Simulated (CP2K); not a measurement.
**NEXAFS of acetic anhydride from linear-response TDDFT**

Wanted: line positions and strengths at the O K edge of acetic anhydride.

Main program and level: CP2K 2026.2; linear-response TDDFT with core-valence separation, all-electron GAPW.

### Step 1. The starting structure

Bond lengths: C1–C2 1.502 Å, C2–O3 1.221 Å, C2–O4 1.358 Å, O4–C5 1.358 Å, C5–C6 1.502 Å, C5–O7 1.221 Å, C1–H8 1.093 Å, C1–H9 1.094 Å, C1–H10 1.093 Å, C6–H11 1.094 Å, C6–H12 1.093 Å, C6–H13 1.093 Å. Angles: C1–C2–O3 122.7°, C1–C2–O4 108.6°, O3–C2–O4 128.7°, C2–C1–H8 109.8°, C2–C1–H9 109.4°, C2–C1–H10 109.8°, H8–C1–H9 108.5°, H8–C1–H10 110.7°, H9–C1–H10 108.5°, C2–O4–C5 117.6°, O4–C5–C6 108.6°, O4–C5–O7 128.7°, C6–C5–O7 122.7°, C5–C6–H11 109.4°.

### Step 2. Relaxing the start structure

The start structure is a rough guess, built from the bonding pattern.

run.inp

```
&GLOBAL
  PROJECT mol
  RUN_TYPE GEO_OPT
  PRINT_LEVEL LOW
  PREFERRED_DIAG_LIBRARY SCALAPACK
&END GLOBAL
&MOTION
  &GEO_OPT
    OPTIMIZER BFGS
    MAX_ITER 60
    MAX_FORCE 6.0E-4
    MAX_DR 6.0E-3
    RMS_DR 3.0E-3
  &END GEO_OPT
&END MOTION
&FORCE_EVAL
  &DFT
    BASIS_SET_FILE_NAME BASIS_MOLOPT_UZH
    POTENTIAL_FILE_NAME POTENTIAL_UZH
    CHARGE 0
    &MGRID
      CUTOFF 320
      REL_CUTOFF 40
    &END MGRID
    &SCF
      EPS_SCF 1.0E-6
      MAX_SCF 60
    &END SCF
    &XC
      &XC_FUNCTIONAL PBE
      &END XC_FUNCTIONAL
    &END XC
  &END DFT
  &SUBSYS
    &CELL
      ABC 14 14 14
      PERIODIC XYZ
    &END CELL
    &TOPOLOGY
      &CENTER_COORDINATES
      &END CENTER_COORDINATES
    &END TOPOLOGY
    &COORD
      C    -2.292000    0.354200    0.331100
      C    -1.136800    0.134400   -0.603400
      O    -1.268200    0.088400   -1.816300
      O    -0.002800    0.007600    0.133100
      C     1.161000   -0.199200   -0.535600
      C     2.275000   -0.308800    0.465900
      O     1.343700   -0.290800   -1.739200
      H    -2.136600    1.272100    0.903800
      H    -3.213800    0.458300   -0.248600
      H    -2.397300   -0.504300    0.999400
      H     3.220300   -0.475800   -0.058700
      H     2.093400   -1.156200    1.131900
      H     2.354100    0.620200    1.036400
    &END COORD
    &KIND C
      BASIS_SET TZV2P-MOLOPT-PBE-GTH-q4
      POTENTIAL GTH-PBE-q4
    &END KIND
    &KIND O
      BASIS_SET TZV2P-MOLOPT-PBE-GTH-q6
      POTENTIAL GTH-PBE-q6
    &END KIND
    &KIND H
      BASIS_SET TZV2P-MOLOPT-PBE-GTH-q1
      POTENTIAL GTH-PBE-q1
    &END KIND
  &END SUBSYS
&END FORCE_EVAL
```

On the command line:

```
$ OMP_NUM_THREADS=2 cp2k.psmp -i run.inp -o run.out
```

Numbers of over 12 decimals in the logs are rounded to 6 here.

The log of the run:

```text
 [... set-up and first SCF ...]
    16 DIIS/Diag.  0.13E-05    1.6     0.00000083       -74.3990449102 -2.76E-12
  *** SCF run converged in    16 steps ***
  Electronic density on regular grids:        -40.0000000022       -0.0000000022
  Core density on regular grids:               39.9999999979       -0.0000000021
  Total charge density on r-space grids:       -0.0000000042
  Total charge density g-space grids:          -0.0000000042
  Overlap energy of the core charge distribution:               2.50049e-06
[...]
Total charge density on r-space grids:        0.0000000613
  Total charge density g-space grids:           0.0000000613
  Overlap energy of the core charge distribution:               2.69566e-06
  Self energy of the core charge distribution:               -186.389688
  Core Hamiltonian energy:                                     55.115935
  Hartree energy:                                              76.430702
  Exchange-correlation energy:                                -19.565843
  Total energy:                                               -74.408891
 ENERGY| Total FORCE_EVAL ( QS ) energy [hartree]            -74.408891
```

Run time: 6.3 min. Hardware: 2 threads of Arm Neoverse V2, shared host; peak memory 1.6 GiB.

The optimisation converged. Bond lengths (Å): C1–C2 1.506, C2–O3 1.205, C2–O4 1.419, O4–C5 1.418, C5–C6 1.508, C5–O7 1.205, C–H 1.093 to 1.098.

### Step 3. O K edge, PBEh(45%), aug-cc-pVDZ

One atom of each bonding pattern is excited: O3 (bonded to C), counted 2 times and O4 (bonded to 2 C).

run.inp

```
&GLOBAL
  PROJECT mol
  RUN_TYPE ENERGY
  PRINT_LEVEL LOW
  PREFERRED_DIAG_LIBRARY SCALAPACK
&END GLOBAL
&FORCE_EVAL
  &DFT
    BASIS_SET_FILE_NAME EMSL_BASIS_SETS
    POTENTIAL_FILE_NAME POTENTIAL
    AUTO_BASIS RI_XAS MEDIUM
    CHARGE 0
    &MGRID
      CUTOFF 300
      REL_CUTOFF 50
      NGRIDS 5
    &END MGRID
    &QS
      METHOD GAPW
    &END QS
    &POISSON
      PERIODIC NONE
      PSOLVER WAVELET
    &END POISSON
    &SCF
      SCF_GUESS ATOMIC
      EPS_SCF 1.0E-07
      MAX_SCF 60
    &END SCF
    &XC
      &XC_FUNCTIONAL
        &HYB_GGA_XC_PBEH
          _BETA 0.45
        &END HYB_GGA_XC_PBEH
      &END XC_FUNCTIONAL
      &HF
        FRACTION 0.45
        &MEMORY
          MAX_MEMORY 6000
        &END MEMORY
      &END HF
    &END XC
    &XAS_TDP
      &DONOR_STATES
        DEFINE_EXCITED BY_INDEX
        ATOM_LIST 3 4
        STATE_TYPES 1s 1s
        N_SEARCH 7
        LOCALIZE
      &END DONOR_STATES
      TAMM_DANCOFF T
      N_EXCITED 30
      GRID O 150 200
      &KERNEL
        RI_REGION 3
        &XC_FUNCTIONAL
          &HYB_GGA_XC_PBEH
            _BETA 0.45
          &END HYB_GGA_XC_PBEH
        &END XC_FUNCTIONAL
        &EXACT_EXCHANGE
          FRACTION 0.45
        &END EXACT_EXCHANGE
      &END KERNEL
    &END XAS_TDP
    &LOCALIZE
    &END LOCALIZE
  &END DFT
  &SUBSYS
    &CELL
      ABC 15 15 15
      PERIODIC NONE
    &END CELL
    &TOPOLOGY
      &CENTER_COORDINATES
      &END CENTER_COORDINATES
    &END TOPOLOGY
    &COORD
      C    -2.333237    0.359606    0.328234
      C    -1.217759    0.124461   -0.655513
      O    -1.318488    0.067523   -1.854979
      O    -0.006084   -0.020484    0.068115
      C     1.242625   -0.213090   -0.574714
      C     2.315900   -0.306919    0.480400
      O     1.397879   -0.282840   -1.767566
      H    -2.128955    1.261907    0.919832
      H    -3.272811    0.473572   -0.219142
      H    -2.404266   -0.480834    1.031282
      H     3.282703   -0.471246   -0.003538
      H     2.097395   -1.129119    1.174781
      H     2.345098    0.617462    1.072807
    &END COORD
    &KIND C
      BASIS_SET aug-cc-pVDZ
      POTENTIAL ALL
    &END KIND
    &KIND O
      BASIS_SET aug-cc-pVDZ
      POTENTIAL ALL
    &END KIND
    &KIND H
      BASIS_SET aug-cc-pVDZ
      POTENTIAL ALL
    &END KIND
  &END SUBSYS
&END FORCE_EVAL
```

The log of the run:

```text
[banner, memory and clock lines left out]
 [... set-up lines ...]
 [... banner ...]
 TOTAL NUMBERS AND MAXIMUM NUMBERS
  Total number of            - Atomic kinds:                                   3
                             - Atoms:                                         13
                             - Shell sets:                                    86
                             - Shells:                                        93
                             - Primitive Cartesian functions:                161
                             - Cartesian basis functions:                    229
                             - Spherical basis functions:                    215
  Maximum angular momentum of the orbital basis functions:                     2
 SCF PARAMETERS         Density guess:                                    ATOMIC
                        max_scf:                                              60
                        max_scf_history:                                       0
                        max_diis:                                              4
                        eps_scf:                                        1.00E-07
                        eps_scf_history:                                0.00E+00
                        eps_diis:                                       1.00E-01
                        eps_eigval:                                     1.00E-05
                        level_shift [a.u.]:                             0.000000
                        Mixing method:                           DIRECT_P_MIXING
                        No outer SCF
 Extrapolation method: initial_guess
 Number of electrons:                                                         54
 Number of occupied orbitals:                                                 27
 Number of molecular orbitals:                                                27
 Number of orbital functions:                                                215
 Number of independent orbital functions:                                    215
 SCF WAVEFUNCTION OPTIMIZATION
  Step     Update method      Time    Convergence         Total energy    Change
     1 P_Mix/Diag. 0.40E+00   18.3     0.40279539      -382.9041104750 -3.83E+02
     2 P_Mix/Diag. 0.40E+00    4.2     0.26323010      -382.0602985685  8.44E-01
     3 P_Mix/Diag. 0.40E+00    4.2     0.17341980      -381.6965254117  3.64E-01
     4 P_Mix/Diag. 0.40E+00    4.2     0.11175024      -381.5329503400  1.64E-01
     5 P_Mix/Diag. 0.40E+00    4.2     0.07173152      -381.4551490329  7.78E-02
     6 DIIS/Diag.  0.51E-02    4.3     0.05102992      -381.4160314429  3.91E-02
     7 DIIS/Diag.  0.20E-02    4.2     0.00131775      -381.3687148459  4.73E-02
     8 DIIS/Diag.  0.97E-03    4.2     0.00111538      -381.3687236263 -8.78E-06
     9 DIIS/Diag.  0.14E-02    4.3     0.00044859      -381.3687243945 -7.68E-07
    10 DIIS/Diag.  0.23E-03    4.2     0.00012980      -381.3687253010 -9.06E-07
    11 DIIS/Diag.  0.85E-04    4.3     0.00004753      -381.3687253703 -6.93E-08
    12 DIIS/Diag.  0.42E-04    4.1     0.00001573      -381.3687253741 -3.81E-09
    13 DIIS/Diag.  0.20E-04    4.2     0.00000736      -381.3687253745 -4.00E-10
    14 DIIS/Diag.  0.20E-05    4.2     0.00000129      -381.3687253747 -1.99E-10
    15 DIIS/Diag.  0.16E-05    4.2     0.00000059      -381.3687253747 -2.96E-12
    16 DIIS/Diag.  0.53E-06    4.2     0.00000018      -381.3687253747 -1.65E-12
    17 DIIS/Diag.  0.22E-06    4.2     0.00000012      -381.3687253747  1.71E-13
    18 DIIS/Diag.  0.12E-06    4.3     0.00000003      -381.3687253747 -2.27E-13
  *** SCF run converged in    18 steps ***
  Electronic density on regular grids:        -40.9981934860       13.0018065140
  Core density on regular grids:               54.0000000000       -0.0000000000
  Hard and soft densities (Lebedev):         -254.7979473391     -241.7961400525
  Total Rho_soft + Rho1_hard - Rho1_soft      -54.0000007726
  Total charge density (r-space):              -0.0000007726
  Total Rho_soft + Rho0_soft (g-space):        -0.0000008732
  Overlap energy of the core charge distribution:               8.96112e-06
  Self energy of the core charge distribution:               -343.644191
  Core Hamiltonian energy:                                    -46.069353
  Hartree energy:                                             114.356629
  Exchange-correlation energy:                                -11.921134
  Hartree-Fock Exchange energy:                               -21.357300
  GAPW| Exc from hard and soft atomic rho1:                   -15.946208
  GAPW| local Eh = 1 center integrals:                        -56.787177
  Total energy:                                              -381.368725
  !===========================================================================!
  !                              XAS TDP                                      !
  !    Starting TDDFPT driven X-rays absorption spectroscopy calculations     !
  !===========================================================================!
  # Create and initialize the XAS_TDP environment
 LOCALIZE| The spread relative to a set of orbitals is computed
 LOCALIZE| Orbitals to be localized: Those with index between          1 and        7
 LOCALIZE| Spread defined by the Berry phase operator
 LOCALIZE| Optimal unitary transformation generated by Jacobi algorithm
  XAS_TDP| Reference calculation: Restricted Closed-Shell Kohn-Sham
  XAS_TDP| Tamm-Dancoff Approximation (TDA): On
  XAS_TDP| Transition Dipole Representation: VELOCITY
  XAS_TDP| EPS_PGF_XAS: 1.0E-05 (= EPS_PGF_ORB)
  XAS_TDP| EPS_FILTER: 1.0E-10
  XAS_TDP| Radial Grid(s) Info: Kind,  na,  nr
                                   O, 150, 200
  XAS_TDP| RI Region's Radius:  3.00 Ang
  XAS_TDP| XC Kernel Functional(s) used for the kernel:
 [... set-up lines ...]
  XAS_TDP| Exact Exchange Kernel: Yes
  EXACT_EXCHANGE| Scale: 0.450
  EXACT_EXCHANGE| Potential : Coulomb
  EXACT_EXCHANGE| EPS_SCREENING: 1.0E-08
  XAS_TDP| Overlap matrix occupation:  1.00
  # Localizing core orbitals for better identification
    Spread Functional     sum_in -w_i ln(|z_in|^2)    sum_in w_i(1-|z_in|^2)
                          sum_in w_i(1-|z_in|^2)/n
    Initial Spread (Berry) :                 5.2792941206        5.0181207320
                                             0.7168743903
    Localization by iterative Jacobi rotation
    Localization  for spin   1 converged in      2 iterations
    Spread Functional     sum_in -w_i ln(|z_in|^2)    sum_in w_i(1-|z_in|^2)
                          sum_in w_i(1-|z_in|^2)/n
    Total Spread (Berry) :                   0.5541178146        0.5537304786
                                             0.0791043541
  # Diagonalize localized MOs wrt the KS matrix in the subspace of each excited
    atom for better donor state identification.
  # Assign the relevant subset of the    7  lowest energy MOs to excited atoms
                    Associated    Associated        Distance to   MO spread (Ang^2)
  Spin  MO index    atom index     atom kind    MO center (Ang)   -w_i ln(|z_ij|^2)
     1         1             4             O          9.748E-05           1.498E-02
     1         2             3             O          1.349E-04           1.498E-02
  # Integrating the xc kernel on the atomic grids ...
      Excited atom, natoms in RI_REGION:
                 3                    7
                 4                   11
  # Computing the RI 3-center Coulomb integrals ...
  # Computing the RI 3-center Exchange integrals for batch    1(/   1) of 2 atoms of kind: O
  # Start of calculations for donor state of type 1s for atom   3 of kind O
    The following localized MO(s) have been associated with the donor state(s)
    based on the overlap with the components of a minimal STO basis:
                                             Spin   MO index     overlap(sum)
                                                1          2          0.99597
    The next best overlap for spin 1 is 0.00000 for MO with index    1
    Mulliken population analysis retricted to the associated MO(s) yields:
                                                  Spin  MO index     charge
                                                     1         2      0.996
    Calculations done:
    First singlet XAS excitation energy (eV):                527.093133
  # Start of calculations for donor state of type 1s for atom   4 of kind O
    The following localized MO(s) have been associated with the donor state(s)
    based on the overlap with the components of a minimal STO basis:
                                             Spin   MO index     overlap(sum)
                                                1          1          0.99610
    The next best overlap for spin 1 is 0.00000 for MO with index    1
    Mulliken population analysis retricted to the associated MO(s) yields:
                                                  Spin  MO index     charge
                                                     1         1      0.996
    Calculations done:
    First singlet XAS excitation energy (eV):                531.230898
  !===========================================================================!
  !     End of TDDFPT driven X-rays absorption spectroscopy calculations      !
  !===========================================================================!
 ENERGY| Total FORCE_EVAL ( QS ) energy [hartree]           -381.368725
```

Run time: 1.7 min. Hardware: 2 threads; peak memory 2.8 GiB; 2.9 min of CPU time.

215 basis functions. The leading line of an atom is its first one with 35 % of the strongest within 2.5 eV of its lowest line over the strength cut. The first lines with a strength over 0.0015, states within 0.01 eV together:

| atom | energy (eV) | states | strength, one atom |
| --- | --- | --- | --- |
| O3 (bonded to C), 2 alike | 527.09 | 1 | 0.0431 |
|  | 533.84 | 1 | 0.0034 |
|  | 534.14 | 1 | 0.0031 |
|  | 534.55 | 1 | 0.0015 |
|  | 534.89 | 1 | 0.0046 |
|  | 535.35 | 1 | 0.0053 |
|  | 536.05 | 1 | 0.0016 |
| O4 (bonded to 2 C) | 531.46 | 1 | 0.0250 |
|  | 533.73 | 1 | 0.0179 |
|  | 533.76 | 1 | 0.0126 |
|  | 534.62 | 1 | 0.0330 |
|  | 534.89 | 1 | 0.0018 |
|  | 535.10 | 1 | 0.0077 |
|  | 535.35 | 1 | 0.0026 |

On this uncorrected scale the thresholds (GW2X ionisation energy less its shift, from the run below) lie at O3 533.3 and O4 534.9 eV; lines above them are discretised continuum.

Broadened with Gaussians of full width 0.5 eV, alike atoms added (oscillator strength per eV; rows of zeros left out):

```csv
E (eV),sum,O3,O4
526.50,0.003,0.003,0.000
526.75,0.044,0.044,0.000
527.00,0.147,0.147,0.000
527.25,0.123,0.123,0.000
527.50,0.026,0.026,0.000
527.75,0.001,0.001,0.000
531.00,0.004,0.000,0.004
531.25,0.029,0.000,0.028
531.50,0.047,0.001,0.046
531.75,0.022,0.003,0.019
532.00,0.005,0.003,0.002
532.25,0.004,0.004,0.000
532.50,0.008,0.007,0.001
532.75,0.010,0.007,0.002
533.00,0.007,0.005,0.002
533.25,0.009,0.005,0.004
533.50,0.039,0.009,0.031
533.75,0.079,0.020,0.059
534.00,0.057,0.026,0.031
534.25,0.035,0.017,0.018
534.50,0.066,0.012,0.054
534.75,0.077,0.019,0.058
535.00,0.053,0.023,0.030
535.25,0.043,0.025,0.018
535.50,0.027,0.018,0.009
535.75,0.011,0.007,0.004
536.00,0.011,0.008,0.003
536.25,0.012,0.006,0.006
536.50,0.015,0.009,0.006
536.75,0.021,0.018,0.003
537.00,0.032,0.027,0.005
```

### Step 4. GW2X correction, O K edge

Changed: GW2X switched on. The orbitals of the earlier run with this functional and basis are copied in, so most of the SCF is skipped.

Changes to run.inp since step 3:

```diff
@@ -25,3 +25,3 @@
     &SCF
-      SCF_GUESS ATOMIC
+      SCF_GUESS RESTART
       EPS_SCF 1.0E-07
@@ -64,2 +64,4 @@
       &END KERNEL
+      &GW2X
+      &END GW2X
     &END XAS_TDP
```

The log of the run:

```text
 [... SCF ...]
 Total energy:                                              -381.368725
 [...]
  # Start of calculations for donor state of type 1s for atom   3 of kind O
    The following localized MO(s) have been associated with the donor state(s)
    based on the overlap with the components of a minimal STO basis:
                                             Spin   MO index     overlap(sum)
                                                1          2          0.99597
    The next best overlap for spin 1 is 0.00000 for MO with index    1
    Mulliken population analysis retricted to the associated MO(s) yields:
                                                  Spin  MO index     charge
                                                     1         2      0.996
    - GW2X correction for donor MO with spin  1 and MO index    2:
                             iteration                convergence (eV)
                                     1                       16.503501
                                     2                        4.836872
                                     3                        0.139723
                                     4                        0.000095
      Final GW2X shift for this donor MO (eV):   5.044411
    Calculations done:
    First singlet XAS excitation energy (eV):                532.137544
    Ionization potentials for XPS (GW2X):                    538.301650
  # Start of calculations for donor state of type 1s for atom   4 of kind O
    The following localized MO(s) have been associated with the donor state(s)
    based on the overlap with the components of a minimal STO basis:
                                             Spin   MO index     overlap(sum)
                                                1          1          0.99610
    The next best overlap for spin 1 is 0.00000 for MO with index    1
    Mulliken population analysis retricted to the associated MO(s) yields:
                                                  Spin  MO index     charge
                                                     1         1      0.996
    - GW2X correction for donor MO with spin  1 and MO index    1:
                             iteration                convergence (eV)
                                     1                       17.339954
                                     2                        4.740588
                                     3                        0.126252
                                     4                        0.000074
      Final GW2X shift for this donor MO (eV):   4.307903
    Calculations done:
    First singlet XAS excitation energy (eV):                535.538804
    Ionization potentials for XPS (GW2X):                    539.207526
  !===========================================================================!
  !     End of TDDFPT driven X-rays absorption spectroscopy calculations      !
  !===========================================================================!
 ENERGY| Total FORCE_EVAL ( QS ) energy [hartree]           -379.604750
```

It took 33 s on 2 threads; peak memory 2.9 GiB; 57 s of CPU time.

The closing ENERGY line (-379.605 Ha) differs from the SCF total energy (-381.369 Ha); it is printed after the GW2X step and isn't used here.

Against PBEh(45%) in aug-cc-pVDZ, the leading lines move by +5.05 eV (O3, to 532.14) and +4.31 eV (O4, to 535.77).

| atom | GW2X shift (eV) | core ionisation energy (eV) | leading line (eV) | term value (eV) |
| --- | --- | --- | --- | --- |
| O3 | 5.04 | 538.30 | 532.14 | 6.16 |
| O4 | 4.31 | 539.21 | 535.77 | 3.44 |

(Part 1 of 2 ends here.)

[Banner, clock and machine lines of the logs are left out without a mark of their own.]

[Logs are printed without paths, hosts, clocks, repeated set-up lines and the standing remarks that a program may print on its own settings, such as how far it seeks lower states.]

[Hosts, paths, dates, database ids (printed as entryN), source tags and the programs' standing remarks are cut or masked in the printed files.]
